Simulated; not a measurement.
# Simulated STM of 2H-MoSSe on Au(111), part 2 of 2

Aim: Tersoff-Hamann images and vacuum spectra of 2H-MoSSe on Au(111).

Plane-wave DFT, PBE-D3(BJ), built-in PAW (the session's first sound run).

So far. Step 2 (Relaxing the slab): The work function of the upper face is 5.25 eV. Step 3 (Images and spectra): Over the biases and setpoints the corrugation runs from 0.035 to 0.26 Å.

## Step 4: The same run with other settings

A run with a changed input: it repeats the earlier run that gave the images with kpoints.mp_grid.grid from [12, 12, 1] to [3, 3, 1]; its output block differs too.

Input file input.yaml:

```yaml
crystal:
  lattice:
    - [5.6291651246, 0.0, 0.0]
    - [-2.8145825623, 4.875, 0.0]
    - [0.0, 0.0, 30.4598386731]
  atoms:
    - { symbol: Au, position: [0.0, 0.0, 0.2790559757] }
    - { symbol: Au, position: [0.0, 0.5, 0.2790559757] }
    - { symbol: Au, position: [0.5, 0.0, 0.2790559757] }
    - { symbol: Au, position: [0.5, 0.5, 0.2790559757] }
    - { symbol: Au, position: [0.3333333333, 0.1666666667, 0.3563902362] }
    - { symbol: Au, position: [0.3333333333, 0.6666666667, 0.3563902362] }
    - { symbol: Au, position: [0.8333333333, 0.1666666667, 0.3563902362] }
    - { symbol: Au, position: [0.8333333333, 0.6666666667, 0.3563902362] }
[... 13 atom lines left out ...]
    - { symbol: Mo, position: [0.1661922698, 0.1662513872, 0.6691747502] }
    - { symbol: S, position: [0.5, 0.5, 0.7190905395] }
    - { symbol: S, position: [0.8333333333, 0.1666666667, 0.7191713573] }
    - { symbol: S, position: [0.1666666667, 0.8333333333, 0.719162453] }
kpoints:
  mp_grid: { grid: [3, 3, 1] }
hamiltonian:
  xc: pbe
  dispersion: d3bj
scf:
  occupations: { method: fermi_dirac, width: 0.05 }
  convergence: { dr2_threshold: 1.0e-09 }
  n_extra_bands: 46
efield:
  axis: 3
  dipole_correction: true
  ramp_position: 0.97
  ramp_width: 0.06
output:
  band_densities: [{ e_range: [-0.4, 0] }, { e_range: [0, 0.4] }]
  write_potential: true
  write_density: true
  volumetric_format: npy
```

Command:

```sh
$ dft run input.yaml --threads 4 --pin off --max-ram 12288MiB --backend cpu --events-out ev --progress --plain --runs-dir out
```

Wall time 48 s (4 threads of Arm Neoverse V1, shared host); peak memory 2.9 GiB; 3.1 min of CPU time.

```tsv
quantity	this run	earlier run	difference
work function, upper face (eV)	5.345	5.247	0.098
dipole along the normal (e·Å)	-0.01638	-0.002150	-0.014
decay constant at -0.4 V (Å⁻¹)	1.229	1.213	0.016
corrugation at -0.4 V, setpoint from 3 Å (Å)	0.1900	0.1736	0.016
decay constant at +0.4 V (Å⁻¹)	1.246	1.252	-0.0063
corrugation at +0.4 V, setpoint from 3 Å (Å)	0.4648	0.2593	0.21
```

What moves beyond 0.01 in its unit (for the dipole 0.5 % and 5e-5 e·Å, for corrugations under 0.1 Å a tenth of their size): dipole along the normal (-0.0142 e·Å), corrugation at +0.4 V, setpoint from 3 Å (+0.205 Å), work function, upper face (+0.0979 eV), corrugation at -0.4 V, setpoint from 3 Å (+0.0164 Å) and decay constant at -0.4 V (+0.0157 Å⁻¹).

The change shows in the results, which are not taken further.

## Step 5: Varying the input: scf.lower_state_search = "off"

Another changed input: it repeats the earlier run that gave the images with scf.lower_state_search to off; its output block differs too.

input.yaml: that of step 4 with these lines changed.

```diff
@@ -32,3 +32,3 @@
 kpoints:
-  mp_grid: { grid: [3, 3, 1] }
+  mp_grid: { grid: [12, 12, 1] }
 hamiltonian:
@@ -40,2 +40,3 @@
   n_extra_bands: 46
+  lower_state_search: "off"
 efield:
```

The job ended after 6.8 min (4 threads; peak memory 7.8 GiB).

Tip height over the top atom over a1 and a2. Constant current at the density 2.686e-06 e/Å^3, sample bias -0.4 V.

Ten even steps from '0' (2.93 Å) to '9' (3.11 Å):
```
13467764310123332110
24688864210011211001
46888864200011100002
57888753100111100013
57887532111233211123
56665321123454321123
44443212346666432123
23221113578886531112
11100124689987421001
10000136899986310000
11000246899864210011
21101356888653111222
42111346766431113444
53211234543211235666
53111123321001357777
53100112110012578887
42000111100014678876
21001222100124678764
10123333210124677642
11245554211124555421
```
Columns: a1 from 0 to 0.95; rows upwards: a2 from 0 to 0.95.

Tip height over the top atom over a1 and a2. Constant current at the density 4.928e-06 e/Å^3, sample bias +0.4 V.

Ten even steps from '0' (2.90 Å) to '9' (3.15 Å):
```
12456654210012333211
24677764200012221111
45777753100011211112
46777642100122221123
56776532112334322123
45654321234555432223
34443222356776542122
22222124578887532111
11111235789987531000
11111246899986420000
11112357899875310001
22112457888753211122
33222356776542122344
43212345554322234555
53211233432212356666
42100122221113467776
31000112111123567765
20001222211124567654
10012333211124566542
11234544211123454321
```
Columns: a1 from 0 to 0.95; rows upwards: a2 from 0 to 0.95.

```tsv
quantity	this run	earlier run	difference
work function, upper face (eV)	5.247	5.247	-2.2e-11
dipole along the normal (e·Å)	-0.002150	-0.002150	6.5e-12
decay constant at -0.4 V (Å⁻¹)	1.213	1.213	-2.9e-10
corrugation at -0.4 V, setpoint from 3 Å (Å)	0.1736	0.1736	1.6e-11
decay constant at +0.4 V (Å⁻¹)	1.252	1.252	9.9e-11
corrugation at +0.4 V, setpoint from 3 Å (Å)	0.2593	0.2593	-6.1e-12
```

Nothing in the table moves by 0.01 in its unit (for the dipole 0.5 % and 5e-5 e·Å).

## Step 6: What came out

```yaml
work_function: 5.25 eV
filled_states_sample_bias_minus_0p05_v_setpoint_the_mean_density_at_3_a: corrugation 0.15 Å, highest over S
filled_states_sample_bias_minus_0p05_v_setpoint_the_mean_density_at_4p5_a: corrugation 0.035 Å, highest over S
filled_states_sample_bias_minus_0p4_v_setpoint_the_mean_density_at_3_a: corrugation 0.17 Å, highest over S
filled_states_sample_bias_minus_0p4_v_setpoint_the_mean_density_at_4p5_a: corrugation 0.044 Å, highest over S
filled_states_sample_bias_minus_1p2_v_setpoint_the_mean_density_at_3_a: corrugation 0.23 Å, highest over S
filled_states_sample_bias_minus_1p2_v_setpoint_the_mean_density_at_4p5_a: corrugation 0.048 Å, highest over S
empty_states_sample_bias_plus_0p05_v_setpoint_the_mean_density_at_3_a: corrugation 0.25 Å, highest over S
empty_states_sample_bias_plus_0p05_v_setpoint_the_mean_density_at_4p5_a: corrugation 0.089 Å, highest over S
empty_states_sample_bias_plus_0p4_v_setpoint_the_mean_density_at_3_a: corrugation 0.26 Å, highest over S
empty_states_sample_bias_plus_0p4_v_setpoint_the_mean_density_at_4p5_a: corrugation 0.094 Å, highest over S
empty_states_sample_bias_plus_1p2_v_setpoint_the_mean_density_at_3_a: corrugation 0.21 Å, highest over S
empty_states_sample_bias_plus_1p2_v_setpoint_the_mean_density_at_4p5_a: corrugation 0.053 Å, highest over S
```

The bright spots lie over S in the filled states and over S in the empty states, with corrugations from 0.035 to 0.26 Å. Between 3 and 5 Å the density falls as exp(−2κz) with κ from 1.19 to 1.27 Å⁻¹, so the current drops by a factor of 11 to 13 per ångström. Windows of 0.1 eV or less hold few states of the mesh, so their images are sensitive to sampling. The Tersoff-Hamann model takes an s-wave tip and leaves out forces between tip and sample. The metal is strained in the plane to fit the layer, and one registry was run. Spin-orbit coupling is left out, which matters for the bands of elements this heavy.

[Logs are printed without paths, hosts, clocks, repeated set-up lines and the standing remarks that a program may print on its own settings, such as how far it seeks lower states.]

[Hosts, paths, dates, database ids (printed as entryN), source tags and the programs' standing remarks are cut or masked in the printed files.]
